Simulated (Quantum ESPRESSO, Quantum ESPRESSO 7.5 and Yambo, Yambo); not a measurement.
# ZrSe2 (1T monolayer): Bethe-Salpeter spectra with Yambo

Aim: follow the lowest exciton of ZrSe2 (1T monolayer) as the mesh is refined.

Method: PBE and many-body steps on it, plane waves, in Quantum ESPRESSO 7.5 and Yambo 5.3.0.

**1. The starting structure**

The cell holds 3 atoms: 1 Zr and 2 Se. Its edges and angles: a = 3.808 Å, b = 3.808 Å, c = 16.000 Å, α = 90.0°, β = 90.0°, γ = 120.0°. Vacuum lies along c.

The structure was relaxed with PBE. The runs that relaxed it are not among those shown.

**2. Empty states on the mesh, 6×6×1 mesh, 124 bands**

This step: Quantum ESPRESSO 7.5; DFT, PBE, plane waves, norm-conserving pseudopotentials.

The sums over transitions need many empty states on a uniform mesh; this step solves for them.

File pw.in:

```
&control
  calculation = 'nscf'
  prefix = 'x'
  outdir = 'o'
  pseudo_dir = 'pseudo'
/
&system
  ibrav = 0
  nat = 3
  ntyp = 2
  ecutwfc = 104.0
  nbnd = 124
  force_symmorphic = .true.
/
&electrons
  conv_thr = 1e-9
  electron_maxstep = 80
  diago_full_acc = .true.
  diago_thr_init = 5e-6
/
ATOMIC_SPECIES
  Zr 91.224 Zr.upf
  Se 78.971 Se.upf
CELL_PARAMETERS angstrom
  3.8082320812 0.0000000002 0.0000000000
  -1.9041160408 3.2980257257 0.0000000000
  0.0000000000 0.0000000000 16.0000000000
ATOMIC_POSITIONS crystal
  Zr 0.0000000000 0.0000000000 0.5000000000
  Se 0.3333333333 0.6666666667 0.5985386352
  Se 0.6666666667 0.3333333333 0.4014613648
K_POINTS automatic
  6 6 1 0 0 0
```

Command:

```console
> OMP_NUM_THREADS=1 mpirun -n 8 pw.x -nk 4 -in pw.in > pw.out
```

Output:

```text
Program PWSCF v.7.5 starts

     This program is part of the open-source Quantum ESPRESSO suite
     for quantum simulation of materials; please cite
         "P. Giannozzi et al., J. Phys.:Condens. Matter 21 395502 (2009);
         "P. Giannozzi et al., J. Phys.:Condens. Matter 29 465901 (2017);
         "P. Giannozzi et al., J. Chem. Phys. 152 154105 (2020);
     in publications or presentations arising from this work. More details at

     Atomic positions and unit cell read from directory:
     o/x.save/

     Message from routine setup:
[...]
20.9462  20.9593  21.4858  21.6412  22.2243  22.4484  22.7003  22.8645
     [... 4 further rows ...]
    31.7019  32.4844  32.7698  32.8043  32.9897  33.6780  33.7129  33.7595
    34.0868  34.2084  34.3552  34.5406

          k = 0.0000-0.5774 0.0000 ( 24312 PWs)   bands (ev):

     [... further k-points ...]

     highest occupied, lowest unoccupied level (ev):     0.1713    0.7009

     XML data file, pseudopotentials, collected wavefunctions

=------------------------------------------------------------------------------=
   JOB DONE.
=------------------------------------------------------------------------------=
```

The job ended after 23 s (8 MPI ranks of Intel Xeon 6975P-C (Granite Rapids), shared host; peak memory 1.6 GiB; 3 min of CPU time).

This step gave:

```
gap                                                           : 0.5296 eV
k of the valence top                                          : 0, 0, 0
k of the conduction bottom                                    : 0, -0.5, 0
least direct gap                                              : 1.129 eV
k points computed                                             : 7
lowest point of the top converged band, above the valence top : 34.33 eV
```

On this mesh the gap is 0.530 eV.

The density comes from a self-consistent run that is not shown.

**3. Conversion and set-up**

This step: Yambo 5.3.0; conversion and set-up on PBE, plane waves, norm-conserving pseudopotentials.

The states are converted to the many-body program's format and the q mesh is built.

Command:

```console
> (cd o/x.save; p2y > p2y.log; mv SAVE ../..); yambo > setup.log
```

Output:

```text
 Yambo, version 5.3.0

 [02] CORE Variables Setup
 =========================

  [02.01] Unit cells
  ==================

  Cell kind             :  HCP
  Atoms in the cell     :  Zr  Se
  number of Zr atoms    :  1
  number of Se atoms    :  2

  List of atomic masses
  Mass of Zr    :  91.22400
  Mass of Se    :  78.97100

  List of atomic coordinates    : [cc]
  Zr1       :   0.00000   0.00000  15.11781  order 1
  Se1       : -0.61179E-09   4.1549       18.097      order 2
  Se2       :   3.59826   2.07746  12.13843  order 3

[...]
BZ  Q-points                                      :   36

 K/Q-points units:
 rlu = crystal or reduced units; cc = cartesian coordinates; iku = interal k-units

 Q [1]          [rlu]:  0.000000  0.000000  0.000000
 Q [2]          [rlu]:  0.12861E-16  0.16667       0.0000
 Q [3]          [rlu]:  0.25723E-16  0.33333       0.0000
 Q [4]          [rlu]: -0.38584E-16 -0.50000       0.0000
 Q [5]          [rlu]:  0.166667  0.166667  0.000000
 Q [6]          [rlu]:  0.166667  0.333333  0.000000
 Q [7]          [rlu]:  0.333333  0.333333  0.000000

  [03.01] X indexes
  =================

   [03.01.01] Sigma indexes
   ========================

 [06] Game Over & Game summary
```

**4. Screening and self-energy, 6×6×1 mesh, 124 bands, screening to 108.8 eV**

Now the one-shot GW correction: screening in the RPA, then the self-energy of the levels asked for.

This step: G0W0 on PBE, plane waves, norm-conserving pseudopotentials.

File gw1.in:

```
HF_and_locXC
gw0
dyson
ppa
em1d
rim_cut
rim_w
RandQpts= 3000000
RandGvec= 100 RL
CUTGeo= "slab z"
RandGvecW= 9 RL
EXXRLvcs= 104 Ry
VXCRLvcs= 416 Ry
Chimod= "HARTREE"
% BndsRnXp
 1 | 124 |
%
NGsBlkXp= 8 Ry
% LongDrXp
 1 | 1 | 0 |
%
% GbndRnge
 1 | 124 |
%
DysSolver= "n"
ExtendOut
PPAPntXp= 27.21138 eV
% QPkrange
 1 | 1 | 29 | 32 |
 4 | 4 | 29 | 32 |
%
```

Command:

```console
> OMP_NUM_THREADS=2 mpirun -n 4 yambo -F gw1.in -J gw1 -C gw1 > gw1.log
```

Output:

```text
 Yambo, version 5.3.0

 [02] CORE Variables Setup
 =========================

  [... cell, symmetries and grids as in the set-up ...]

  [02.05] Energies & Occupations
  ==============================

  [X] === General ===
  [X] Electronic Temperature                        :  0.000000  0.000000 [eV K]
  [X] Bosonic    Temperature                        :  0.000000  0.000000 [eV K]
  [X] Finite Temperature mode                       : no
  [X] El. density                                   :  0.29858E+24 [cm-3]
[...]
QP @ state[ 1 ] b range                          :   29   32
  QP @ state[ 2 ] K range                          :   4   4
  QP @ state[ 2 ] b range                          :   29   32
  GF energies kind                                 : Perdew, Burke & Ernzerhof(X)+Perdew, Burke & Ernzerhof(C)
  GF WF`s kind                                     : Perdew, Burke & Ernzerhof(X)+Perdew, Burke & Ernzerhof(C)
  Xs energies kind                                 : Perdew, Burke & Ernzerhof(X)+Perdew, Burke & Ernzerhof(C)
  Xs WF`s kind                                     : Perdew, Burke & Ernzerhof(X)+Perdew, Burke & Ernzerhof(C)

 [14] Game Over & Game summary
```

This step gave:

```yaml
g0w0_gap_on_the_points_computed: 1.504 eV
starting_gap_on_the_mesh: 0.5296 eV
k_of_the_valence_top: 0, 0, 0
k_of_the_conduction_bottom: 0, -0.5, 0
least_direct_g0w0_gap_on_the_computed_points: 2.265 eV
```

The gap on the mesh goes from 0.53 eV to 1.50 eV, a correction of +0.97 eV.

The gap opens by 0.974 eV; the next steps shift the empty bands rigidly by 1.136 eV, the correction at the start's least direct gap. The exciton steps add spin-orbit coupling, which this shift does not hold.

**5. Empty states on the mesh, 6×6×1 mesh, 106 bands**

This step: Quantum ESPRESSO 7.5; DFT, PBE with spin-orbit coupling, plane waves, norm-conserving pseudopotentials.

pw.in: that of step 2 with these lines changed.

```diff
@@ -11,4 +11,6 @@
   ecutwfc = 104.0
-  nbnd = 124
+  nbnd = 106
   force_symmorphic = .true.
+  noncolin = .true.
+  lspinorb = .true.
 /
```

Command:

```console
> OMP_NUM_THREADS=1 mpirun -n 8 pw.x -nk 4 -in pw.in > pw.out
```

Output:

```text
[banner, memory and clock lines left out]
Program PWSCF v.7.5 starts

     Atomic positions and unit cell read from directory:
     o/x.save/

     Message from routine setup:
     using ibrav=0 with symmetry is DISCOURAGED, use correct ibrav instead

     bravais-lattice index     =            0
     lattice parameter (alat)  =       7.1965  a.u.
     unit-cell volume          =    1356.1072 (a.u.)^3
     number of atoms/cell      =            3
     number of atomic types    =            2
     number of electrons       =        60.00
[...]
14.9003  14.9004

          k =-0.0000 0.3849 0.0000 ( 24272 PWs)   bands (ev):

  -206.8726-206.8726-206.8726-206.8726-150.3495-150.3495-150.3495-150.3495
  -144.4797-144.4797-144.4797-144.4797-144.4766-144.4766-144.4766-144.4766
[...]
10.5251  10.5251  10.8257  10.8257  11.3316  11.3316  12.0118  12.0119
    12.4216  12.4216  12.9029  12.9029  13.3441  13.3441  13.7420  13.7420
    13.9253  13.9253

          k = 0.0000-0.5774 0.0000 ( 24312 PWs)   bands (ev):

     [... further k-points ...]

     highest occupied, lowest unoccupied level (ev):     0.3326    0.7068

     XML data file, pseudopotentials, collected wavefunctions
```

It took 28 s on 8 MPI ranks; peak memory 2.5 GiB; 3.7 min of CPU time.

This step gave:

* gap: 0.3742 eV
* k of the valence top: 0, 0, 0
* k of the conduction bottom: 0, -0.5, 0
* least direct gap: 0.9682 eV
* k points computed: 7
* lowest point of the top converged band, above the valence top: 13.31 eV

On this mesh the gap is 0.374 eV.

The density comes from a self-consistent run that is not shown, made with spin-orbit coupling and fully relativistic files.

**6. Conversion and set-up**

This step: Yambo 5.3.0; conversion and set-up on PBE with spin-orbit coupling, plane waves, norm-conserving pseudopotentials.

Command:

```console
> (cd o/x.save; p2y > p2y.log; mv SAVE ../..); yambo > setup.log
```

Output:

```text
 Yambo, version 5.3.0

 [02] CORE Variables Setup
 =========================

  [02.01] Unit cells
  ==================

  Cell kind             :  HCP
  Atoms in the cell     :  Zr  Se
  number of Zr atoms    :  1
  number of Se atoms    :  2

  List of atomic masses
  Mass of Zr    :  91.22400
  Mass of Se    :  78.97100

  List of atomic coordinates    : [cc]
  Zr1       :   0.00000   0.00000  15.11781  order 1
  Se1       : -0.61179E-09   4.1549       18.097      order 2
  Se2       :   3.59826   2.07746  12.13843  order 3

[...]
BZ  Q-points                                      :   36

 K/Q-points units:
 rlu = crystal or reduced units; cc = cartesian coordinates; iku = interal k-units

 Q [1]          [rlu]:  0.000000  0.000000  0.000000
 Q [2]          [rlu]:  0.12861E-16  0.16667       0.0000
 Q [3]          [rlu]:  0.25723E-16  0.33333       0.0000
 Q [4]          [rlu]: -0.38584E-16 -0.50000       0.0000
 Q [5]          [rlu]:  0.166667  0.166667  0.000000
 Q [6]          [rlu]:  0.166667  0.333333  0.000000
 Q [7]          [rlu]:  0.333333  0.333333  0.000000

  [03.01] X indexes
  =================

   [03.01.01] Sigma indexes
   ========================

 [06] Game Over & Game summary
```

(Part 1 of 4 ends here.)

[Paths, hosts, dates, memory and timing lines, banners, echoed tables and standing remarks are left out of the program output.]

[Logs are printed without paths, hosts, clocks, repeated set-up lines and the standing remarks that a program may print on its own settings, such as how far it seeks lower states.]

[Runs of the session that timed out or met a known fault of the program may be left out.]

[Hosts, paths, dates, database ids (printed as entryN), source tags and the programs' standing remarks are cut or masked in the printed files.]
